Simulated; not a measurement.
# HfSi2P4 bilayer (AB) in a perpendicular field

What dipole does a perpendicular field induce in the HfSi2P4 bilayer (AB)? A positive field points along +c.

Main program and level: unnamed code; plane-wave DFT, PBE-D3(BJ), built-in PAW, in the first sound run; inputs show where later runs differ.

### Step 1. The structure

The cell holds 14 atoms: 8 P, 4 Si and 2 Hf. Its edges and angles: a = 3.480 Å, b = 3.480 Å, c = 72.975 Å, α = 90.0°, β = 90.0°, γ = 120.0°. Regions: layer 1: HfSi2P4, 7 atoms (4 P, 2 Si and 1 Hf); layer 2: HfSi2P4, 7 atoms (4 P, 2 Si and 1 Hf). Vacuum lies along c.

Structure file:

```cif
data_structure
_symmetry_space_group_name_H-M 'P 1'
_symmetry_Int_Tables_number 1
_cell_length_a 3.4800
_cell_length_b 3.4800
_cell_length_c 72.9751
_cell_angle_alpha 90.000
_cell_angle_beta 90.000
_cell_angle_gamma 120.000
_cell_volume 765.36
loop_
_atom_site_label
_atom_site_type_symbol
_atom_site_fract_x
_atom_site_fract_y
_atom_site_fract_z
_atom_site_occupancy
P1 P 0.00000 0.00000 0.35629 1
Si2 Si 0.33333 0.66667 0.36512 1
P3 P 0.33333 0.66667 0.39403 1
Hf4 Hf 0.00000 0.00000 0.41718 1
P5 P 0.33333 0.66667 0.44033 1
Si6 Si 0.33333 0.66667 0.46924 1
P7 P 0.00000 0.00000 0.47807 1
P8 P 0.33333 0.66667 0.52193 1
Si9 Si 0.66667 0.33333 0.53076 1
P10 P 0.66667 0.33333 0.55967 1
Hf11 Hf 0.33333 0.66667 0.58282 1
P12 P 0.66667 0.33333 0.60597 1
Si13 Si 0.66667 0.33333 0.63488 1
P14 P 0.33333 0.66667 0.64371 1
```

### Step 2. Relaxation

The starting cell is a guess, so the in-plane lattice and the atoms are relaxed first, with the slab cut off from its images along the normal.

Input file input.yaml:

```yaml
crystal:
  lattice:
    - [3.48, 0.0, 0.0]
    - [-1.74, 3.0137684052, 0.0]
    - [0.0, 0.0, 72.9750581169]
  atoms:
    - { symbol: P, position: [0.0, 0.0, 0.3562861157] }
    - { symbol: Si, position: [0.3333333333, 0.6666666667, 0.3651170472] }
    - { symbol: P, position: [0.3333333333, 0.6666666667, 0.3940310359] }
    - { symbol: Hf, position: [0.0, 0.0, 0.4171804082] }
    - { symbol: P, position: [0.3333333333, 0.6666666667, 0.4403297805] }
    - { symbol: Si, position: [0.3333333333, 0.6666666667, 0.4692437691] }
    - { symbol: P, position: [0.0, 0.0, 0.4780747006] }
    - { symbol: P, position: [0.3333333333, 0.6666666667, 0.5219252994] }
    - { symbol: Si, position: [0.6666666667, 0.3333333333, 0.5307562309] }
    - { symbol: P, position: [0.6666666667, 0.3333333333, 0.5596702195] }
    - { symbol: Hf, position: [0.3333333333, 0.6666666667, 0.5828195918] }
    - { symbol: P, position: [0.6666666667, 0.3333333333, 0.6059689641] }
    - { symbol: Si, position: [0.6666666667, 0.3333333333, 0.6348829528] }
    - { symbol: P, position: [0.3333333333, 0.6666666667, 0.6437138843] }
  periodic: [true, true, false]
kpoints:
  mp_grid: { grid: [12, 12, 1] }
hamiltonian:
  xc: pbe
  dispersion: d3bj
scf:
  occupations: { method: fermi_dirac, width: 0.05 }
  convergence: { dr2_threshold: 1.0e-09 }
relax:
  f_tol: 0.004
  max_steps: 90
  cell: {}
output:
  write_potential: true
  write_density: true
  volumetric_format: npy
```

Run with:

```sh
$ dft run input.yaml --threads 4 --pin off --max-ram 12288MiB --backend cpu --events-out ev --progress --plain --runs-dir out
```

Numbers of over 12 decimals in the logs are rounded to 6 here.

Log:

```text
Warning: relax.cell: scf.convergence.dr2_threshold = 1e-9 eV is looser than the 1.45916288961e-10 eV advised for a relaxation that steers and ends on the stress (1e-10 eV for each atom of the cell: 14, times the square of relax.cell.stress_2d_tol = 0.05 N/m over 31.0 Å (the atoms' height at the walk's start and 5 Å past either face), 1.614e-2 GPa, over a crystal's default 0.05). What an SCF threshold leaves in a stress goes as its square root, and in the free energy as the threshold itself, and one threshold admits the most on a small cell: [figures from the program's tests cut] Set scf.convergence.dr2_threshold to 1.45916288961e-10 eV or tighter. [rest of the remark cut]
Engine: dft, x86_64-unknown-linux-gnu
Pseudopotentials: kind: paw
Pseudopotential: P, paw, valence charge 5, recommended cutoff 420 eV (normal), P.paw
Pseudopotential: Si, paw, valence charge 4, recommended cutoff 420 eV (normal), Si.paw
Pseudopotential: Hf, paw, valence charge 26, recommended cutoff 420 eV (normal), Hf.paw
Functional definition: PBE
  parameter kappa = 0.804
  parameter beta = 0.066725
  exchange = pbe_x(kappa = kappa, mu = beta*pi^2/3)
  correlation = pbe_c(beta = beta)
Crystal: 14 atoms, lattice volume = 765.356 Å³
Basis set: ecut = 420 eV, 14913 PW (Γ), exchange–correlation on 48×48×1000 points (8 copies of the dense FFT grid, shifted against one another)
Bands: 68, of which v1, the nominal top of the filled ones, is band 54 counted from 1 (53 counted from 0)
Symmetry: 6 space group operations
Space group: P3m1 (ITA 156), of the structure as read, at distance tolerance 9.1e-5 Å
k-points: 19 of 144 (time reversal used)
Non-local potential: P, projectors of the file, l = 0: 2, l = 1: 2, l = 2: 2
Non-local potential: Si, projectors of the file, l = 0: 2, l = 1: 2, l = 2: 2
Non-local potential: Hf, projectors of the file, l = 0: 3, l = 1: 2, l = 2: 2, l = 3: 3
PAW form: soft (Blöchl's): semilocal exchange-correlation on the pseudo side does not see the compensation charge
PAW one-centre angular grid: P, 110 points (default); XC on 64 Gauss nodes
PAW one-centre angular grid: Si, 110 points (default); XC on 64 Gauss nodes
PAW one-centre angular grid: Hf, 590 points (default); XC on 64 Gauss nodes
Initial density: superposition of atomic densities (neutral atoms: chi_scale 0, normalization atom), corrected by the library's trained network
Initial wavefunctions: pseudopotential atomic-orbital guess
Functional: x = pbe(κ = 0.804, μ = 0.219515), c = pbe(β = 0.066725)
SCF iter   1: F=—  HF=-40037.502663 eV  |F-HF|=—  |Δ(HF+E_count)|=         —  Δρ=3.40e-3  dr2=1.08e0  ethr=1.77e-3  ⟨swp⟩=13.0  Hψ=9747  notcnv=0  defer=46
preconditioner: auto → LDOS  [metal: Δε(μ)=0.014 eV  Ē_g=10.159 eV  σ=0.050 eV  W_gap=0.07  n_scr=44 (ndim 8)  ℏωp=12.9 eV  f_vac=0.658  D(μ)=4.03/eV (n_scr^D=22)  β→1.0]
SCF iter   2: F=—  HF=-40037.565355 eV  |F-HF|=—  |Δ(HF+E_count)|=   6.27e-2  Δρ=4.08e-3  dr2=2.66e0  ethr=9.96e-4  ⟨swp⟩=4.6  Hψ=2402  notcnv=0  defer=107  recentre
SCF iter   3: F=—  HF=-40037.412542 eV  |F-HF|=—  |Δ(HF+E_count)|=   1.53e-1  Δρ=1.13e-3  dr2=1.18e-1  ethr=9.96e-4  ⟨swp⟩=4.1  Hψ=1914  notcnv=0  defer=107
SCF iter   4: F=—  HF=-40037.403046 eV  |F-HF|=—  |Δ(HF+E_count)|=   9.50e-3  Δρ=4.19e-4  dr2=6.98e-3  ethr=1.10e-4  ⟨swp⟩=3.2  Hψ=2209  notcnv=0  defer=97
SCF iter   5: F=—  HF=-40037.402615 eV  |F-HF|=—  |Δ(HF+E_count)|=   4.31e-4  Δρ=1.85e-4  dr2=2.07e-3  ethr=6.46e-6  ⟨swp⟩=3.1  Hψ=2482  notcnv=0  defer=97
SCF iter   6: F=—  HF=-40037.402549 eV  |F-HF|=—  |Δ(HF+E_count)|=   6.65e-5  Δρ=1.07e-4  dr2=9.59e-4  ethr=1.92e-6  ⟨swp⟩=2.3  Hψ=2108  notcnv=0  defer=97
SCF iter   7: F=—  HF=-40037.402480 eV  |F-HF|=—  |Δ(HF+E_count)|=   6.82e-5  Δρ=3.35e-5  dr2=7.83e-5  ethr=8.88e-7  ⟨swp⟩=3.1  Hψ=2152  notcnv=0  defer=97
SCF iter   8: F=—  HF=-40037.402302 eV  |F-HF|=—  |Δ(HF+E_count)|=   1.78e-4  Δρ=1.45e-5  dr2=4.78e-6  ethr=7.25e-8  ⟨swp⟩=3.0  Hψ=2297  notcnv=0  defer=97
SCF iter   9: F=—  HF=-40037.402649 eV  |F-HF|=—  |Δ(HF+E_count)|=   3.46e-4  Δρ=7.32e-6  dr2=2.94e-6  ethr=4.43e-9  ⟨swp⟩=3.1  Hψ=2816  notcnv=0  defer=97
SCF iter  10: F=—  HF=-40037.402648 eV  |F-HF|=—  |Δ(HF+E_count)|=   1.16e-7  Δρ=2.83e-6  dr2=3.26e-7  ethr=2.73e-9  ⟨swp⟩=2.5  Hψ=2087  notcnv=0  defer=97
SCF iter  11: F=—  HF=-40037.402648 eV  |F-HF|=—  |Δ(HF+E_count)|=   3.66e-8  Δρ=7.56e-7  dr2=1.03e-8  ethr=3.01e-10  ⟨swp⟩=3.1  Hψ=2480  notcnv=0  defer=97
SCF iter  12: F=—  HF=-40037.402648 eV  |F-HF|=—  |Δ(HF+E_count)|=   1.60e-8  Δρ=2.52e-7  dr2=1.01e-9  ethr=9.54e-12  ⟨swp⟩=3.4  Hψ=3055  notcnv=0  defer=97
SCF iter  13: F=-40037.402648 eV  HF=-40037.402648 eV  |F-HF|=1.49e-9  |Δ(HF+E_count)|=   4.12e-9  Δρ=1.31e-7  dr2=2.81e-10  ethr=1.00e-12  ⟨swp⟩=12.3  Hψ=11158  notcnv=0
SCF 1 converged in 13 iterations: F = -40037.402648 eV  dr2 = 2.81e-10
  greatest PAW one-centre occupation: 0.998 electrons in one spin orbital (limit 2), on the Hf atom at site 3 (counted from 0), in its partial waves of l = 0
relax step   1: F+E_penalty+E_count = -40037.40264848 eV  Δ(F+E_penalty+E_count) = +0.000e0 eV  max|allowed force component| = 3.515e0 eV/Å  Δτ_max = 0.0000 Å  P = +31.264 N/m  Ω = 765.356 Å³  fix = [c, alpha, beta]  reactions: c +0.000 N/m  (13 SCF iters, accepted)
Crystal: 14 atoms, lattice volume = 777.441 Å³
Basis set: ecut = 420 eV, 15129 PW (Γ), exchange–correlation on 48×48×1000 points (8 copies of the dense FFT grid, shifted against one another)
Initial density: handed on by an earlier stage of this run
Initial wavefunctions: those handed on with the density
iter 1 solved again at ethr=1.49e-3 eV; its pass at ethr=3.10e-3 eV (dr2=1.61e0 eV) is discarded
SCF iter   1: F=—  HF=-40041.061718 eV  |F-HF|=—  |Δ(HF+E_count)|=         —  Δρ=8.91e-3  dr2=1.59e0  ethr=1.49e-3  ⟨swp⟩=4.3  Hψ=9757  notcnv=0  defer=11
preconditioner: auto → LDOS  [metal: Δε(μ)=0.018 eV  Ē_g=10.039 eV  σ=0.050 eV  W_gap=0.09  n_scr=44 (ndim 8)  ℏωp=12.8 eV  f_vac=0.655  D(μ)=3.39/eV (n_scr^D=20)  β→1.0]
SCF iter   2: F=—  HF=-40041.222760 eV  |F-HF|=—  |Δ(HF+E_count)|=   1.61e-1  Δρ=7.29e-3  dr2=2.22e0  ethr=1.48e-3  ⟨swp⟩=5.9  Hψ=3249  notcnv=0  defer=55
SCF iter   3: F=—  HF=-40040.765601 eV  |F-HF|=—  |Δ(HF+E_count)|=   4.57e-1  Δρ=1.31e-3  dr2=4.88e-2  ethr=1.48e-3  ⟨swp⟩=3.8  Hψ=2390  notcnv=0  defer=127
SCF iter   4: F=—  HF=-40040.765494 eV  |F-HF|=—  |Δ(HF+E_count)|=   1.08e-4  Δρ=5.88e-4  dr2=1.12e-2  ethr=4.52e-5  ⟨swp⟩=3.0  Hψ=2787  notcnv=0  defer=127
[...]
relax step   7: F+E_penalty+E_count = -40041.17660675 eV  Δ(F+E_penalty+E_count) = -3.951e-5 eV  max|allowed force component| = 3.028e-3 eV/Å  Δτ_max = 0.0032 Å  P = +0.025 N/m  Ω = 812.532 Å³  energy of the carried Pulay correction = -2.646e-3 eV  fix = [c, alpha, beta]  reactions: c +0.000 N/m  (8 SCF iters, accepted)
[...]
relax step   8: F+E_penalty+E_count = -40041.18064164 eV  Δ(F+E_penalty+E_count) = -4.035e-3 eV  max|allowed force component| = 3.428e-3 eV/Å  Δτ_max = 0.0000 Å  P = +0.098 N/m  Ω = 812.532 Å³  fix = [c, alpha, beta]  reactions: c +0.000 N/m  stress off target by 9.81e-2 N/m on what of the cell is left free  SCF on the basis re-selected at this cell (its energy is not comparable with the rows above)  (7 SCF iters)
[...]
relax step   9: F+E_penalty+E_count = -40041.18064505 eV  Δ(F+E_penalty+E_count) = -3.403e-6 eV  max|allowed force component| = 6.866e-4 eV/Å  Δτ_max = 0.0020 Å  P = +0.005 N/m  Ω = 812.986 Å³  energy of the carried Pulay correction = -2.400e-5 eV  fix = [c, alpha, beta]  reactions: c +0.000 N/m  (7 SCF iters, accepted)
iter 1 solved again at ethr=1.83e-7 eV; its pass at ethr=3.10e-3 eV (dr2=1.98e-4 eV) is discarded
SCF iter   1: F=—  HF=-40041.180338 eV  |F-HF|=—  |Δ(HF+E_count)|=         —  Δρ=1.60e-6  dr2=2.65e-8  ethr=1.83e-7  ⟨swp⟩=6.5  Hψ=16075  notcnv=0
eigensolver tolerance schedule: the retry pair's looser diagonalisation over-reported the residual by 7447.55 of it (diagonalisation noise at 0.78 of the residual, at the tolerance the schedule requests for it); recorded, not acted on — ethr = c·dr2/N_el stays at c = 1.0e-1
SCF iter   2: F=—  HF=-40041.180667 eV  |F-HF|=—  |Δ(HF+E_count)|=   3.29e-4  Δρ=1.96e-6  dr2=1.33e-7  ethr=2.46e-11  ⟨swp⟩=6.0  Hψ=5581  notcnv=0
SCF iter   3: F=—  HF=-40041.180667 eV  |F-HF|=—  |Δ(HF+E_count)|=   1.18e-8  Δρ=1.01e-6  dr2=8.72e-9  ethr=2.46e-11  ⟨swp⟩=2.8  Hψ=1919  notcnv=0
SCF iter   4: F=—  HF=-40041.180667 eV  |F-HF|=—  |Δ(HF+E_count)|=   3.35e-7  Δρ=6.92e-7  dr2=5.06e-9  ethr=8.07e-12  ⟨swp⟩=3.0  Hψ=1908  notcnv=0
SCF iter   5: F=—  HF=-40041.180667 eV  |F-HF|=—  |Δ(HF+E_count)|=   1.54e-7  Δρ=2.50e-7  dr2=1.26e-9  ethr=4.68e-12  ⟨swp⟩=2.7  Hψ=2094  notcnv=0
SCF iter   6: F=-40041.180667 eV  HF=-40041.180667 eV  |F-HF|=8.78e-8  |Δ(HF+E_count)|=   9.40e-8  Δρ=6.81e-8  dr2=6.41e-11  ethr=1.00e-12  ⟨swp⟩=18.3  Hψ=11848  notcnv=0
SCF 10 converged in 6 iterations: F = -40041.180667 eV  dr2 = 6.41e-11
relax step  10: F+E_penalty+E_count = -40041.18066731 eV  Δ(F+E_penalty+E_count) = -2.226e-5 eV  max|allowed force component| = 6.824e-4 eV/Å  Δτ_max = 0.0000 Å  P = +0.005 N/m  Ω = 812.986 Å³  fix = [c, alpha, beta]  reactions: c +0.000 N/m  stress off target by 5.43e-3 N/m on what of the cell is left free  SCF on the basis re-selected at this cell (its energy is not comparable with the rows above)  (6 SCF iters)
basis re-selected at this cell: Δ(F+E_penalty+E_count) = -2.226e-5 eV, ΔP = +0.000 N/m vs the last step (what re-selecting the basis moved, of the pressure what is left beyond the Pulay correction that the steps carried, after the strain that the cell walked since its last selection, with what the two solves' SCF thresholds leave and, on support functions, any second-order correction that the steps lacked; it is no m [...]
WARN: The output density's exchange-correlation potential varies sharply where the density is thin. Do not read a vacuum level from v_tot or v_xc, or from such a field of the output density. On a cell that repeats whose density bears no net charge and no dipole along the vacuum's axis use v_es (v_loc + v_h of the components); under efield.dipole_correction with no amplitude use v_es + v_field, which holds any externa [...]
SCF converged after 6 iterations
Free energy (F): -40041.180667 eV
Harris-Foulkes:  -40041.180667 eV  (|F-HF|=8.78e-8)
Internal energy: -40041.163678 eV  (E = F + TS)
E sigma→0 (E₀):  -40041.172173 eV
Entropy (-TS):   -0.016989 eV (-1.214 meV/atom)
Fermi energy:    -5.530186 eV
--- Per-component energies (eV) ---
  E_band       = -1851.934582
  E_kinetic    = 1577.938537
  E_local      = -1019402.930241  (includes V_loc(G=0)·N_el)
  E_nonlocal   = -2113.422293
  E_hartree    = 508260.056111
  E_xc         = -1315.571415
  E_vxc        = -1209.105815  (∫ρ·V_xc dr)
  E_paw        = -20461.367205  (= ΣΔE_a)
  E_vpaw       = 2775.476637  (= ΣTr[D̂ρ^β])
  E_aug_tail   = 0.000047  (compensation charges beyond the density's cutoff)
  E_ewald      = 493418.934206
  E_disp       = -4.801427  (pairwise vdW)
  E_smearing   = -0.016989  (= −TS)
  E_closure    = -0.000000  (closes the sum)
  Σ components = -40041.180667   (vs F -40041.180667, Δ=0.00e0)
--- Forces (eV/Å), atoms counted from 1 ---
  atom   1  P      0.00000000     0.00000000    -0.00000954
  atom   2  Si    -0.00000000    -0.00000000     0.00060285
  atom   3  P     -0.00000000     0.00000000     0.00033191
  atom   4  Hf     0.00000000     0.00000000    -0.00068234
  atom   5  P     -0.00000000     0.00000000     0.00038873
  atom   6  Si     0.00000000    -0.00000000    -0.00004998
  atom   7  P      0.00000000     0.00000000     0.00013997
  atom   8  P      0.00000000     0.00000000    -0.00017113
  atom   9  Si     0.00000000    -0.00000000     0.00017695
  atom  10  P     -0.00000000     0.00000000    -0.00007642
  atom  11  Hf     0.00000000     0.00000000    -0.00004318
  atom  12  P     -0.00000000     0.00000000    -0.00019997
  atom  13  Si    -0.00000000    -0.00000000    -0.00037471
  atom  14  P     -0.00000000     0.00000000    -0.00003274
  max |Σ_I F_I| component: 4.08e-7 eV/Å
--- 2D stress c σ (N/m, compression-positive) ---
        0.005427      -0.000000      -0.000000
       -0.000000       0.005427      -0.000000
       -0.000000      -0.000000       0.000000
  P = ½ c Tr σ = 0.0054 N/m
--- Band table (eV; the first three rows and the last of 19) ---
  k-point 0: bands = [... 50 lower, -5.4657, -5.4657, -5.4546, -5.4546, -4.7538, -4.3858, -3.2158, -3.0484, ... 10 higher]
  k-point 1: bands = [... 50 lower, -5.6722, -5.6610, -5.6048, -5.5927, -4.6576, -4.4202, -2.9548, -2.8811, ... 10 higher]
  k-point 2: bands = [... 50 lower, -6.1847, -5.9523, -5.9382, -5.9242, -4.7287, -4.6850, -3.3157, -3.1949, ... 10 higher]
  k-point 18: bands = [... 50 lower, -6.9620, -6.9373, -6.1056, -6.0955, -4.1232, -4.0606, -3.4722, -3.1348, ... 10 higher]
  the weakly bound empty levels are not read free of the cell's end (no_gap_told)
--- Relaxed structure (8 steps of the walk, 8 accepted, 2 SCFs on fresh bases) ---
  F+E_penalty+E_count = -40041.18066731 eV   max|allowed force component| = 6.824e-4 eV/Å   (the final SCF, on the basis selected at the relaxed cell)
  cell:  # Å, volume = 812.9857 Å³
    - [3.586649, 0.0, 0]
    - [-1.793325, 3.106129, 0]
    - [0, 0, 72.9750581169]
  atoms:
    - { symbol: P, position: [3.362838032243408e-17, -7.552537548908512e-19, 0.350703] }
    - { symbol: Si, position: [0.333333, 0.666667, 0.364122] }
    - { symbol: P, position: [0.333333, 0.666667, 0.394671] }
    - { symbol: Hf, position: [3.9871620898590464e-17, -7.552537548908611e-19, 0.415620] }
    - { symbol: P, position: [0.333333, 0.666667, 0.436496] }
    - { symbol: Si, position: [0.333333, 0.666667, 0.466985] }
    - { symbol: P, position: [4.587541545339817e-17, -7.552537548908481e-19, 0.480382] }
    - { symbol: P, position: [0.333333, 0.666667, 0.519591] }
    - { symbol: Si, position: [0.666667, 0.333333, 0.532955] }
    - { symbol: P, position: [0.666667, 0.333333, 0.563499] }
    - { symbol: Hf, position: [0.333333, 0.666667, 0.584422] }
    - { symbol: P, position: [0.666667, 0.333333, 0.605347] }
    - { symbol: Si, position: [0.666667, 0.333333, 0.635894] }
    - { symbol: P, position: [0.333333, 0.666667, 0.649314] }
```

Elapsed: 3.8 min, on 4 threads of Intel Xeon Platinum 8559C (Emerald Rapids), shared host; peak memory 2.1 GiB.

Step by step:

```tsv
step	energy less that of the first step (eV)	largest force component (eV/Å)	volume (Å³)
1	0.0000	3.5153	765.36
2	-3.3626	0.9640	777.44
3	-3.7479	0.1325	800.05
4	-3.7592	0.1546	818.54
5	-3.7733	0.0352	812.12
6	-3.7739	0.0148	812.15
7	-3.7740	0.0030	812.53
8*	-3.7780	0.0034	812.53
9	-3.7780	0.0007	812.99
10*	-3.7780	0.0007	812.99
```

Relaxation steps marked * repeat the geometry before them on a plane-wave basis chosen anew for their cell, so energy and pressure can jump there.

The run keeps the 6 symmetry operations that it works with, so distortions that break them were not tested.

```tsv
cell as run	before	after	change
a (Å)	3.480	3.587	+3.1 %
b (Å)	3.480	3.587	+3.1 %
```

The atoms that moved most (Å, along periodic axes as changes of fractional coordinates times the final cell, across vacuum about the mean position):

```tsv
atom	dx	dy	dz	length
P14	0.000	0.000	0.409	0.409
P1	0.000	0.000	-0.407	0.407
P5	0.000	0.000	-0.280	0.280
P10	0.000	0.000	0.279	0.279
P8	0.000	0.000	-0.170	0.170
P7	0.000	0.000	0.168	0.168
Si6	0.000	0.000	-0.165	0.165
Si9	0.000	0.000	0.160	0.160
```

Numbers from this step:

- energy at zero smearing: -40041.1722 eV

The lattice constant a goes from 3.480 to 3.587 Å.

(Part 1 of 4 ends here.)

[Logs are printed without paths, hosts, clocks, repeated set-up lines and the standing remarks that a program may print on its own settings, such as how far it seeks lower states.]

[Hosts, paths, dates, database ids (printed as entryN), source tags and the programs' standing remarks are cut or masked in the printed files.]

[Maps of the electrostatic potential energy from the program leave out the sawtooth potential of an applied field or a dipole correction, so their vacuum need not be flat; planar profiles and work functions include it.]
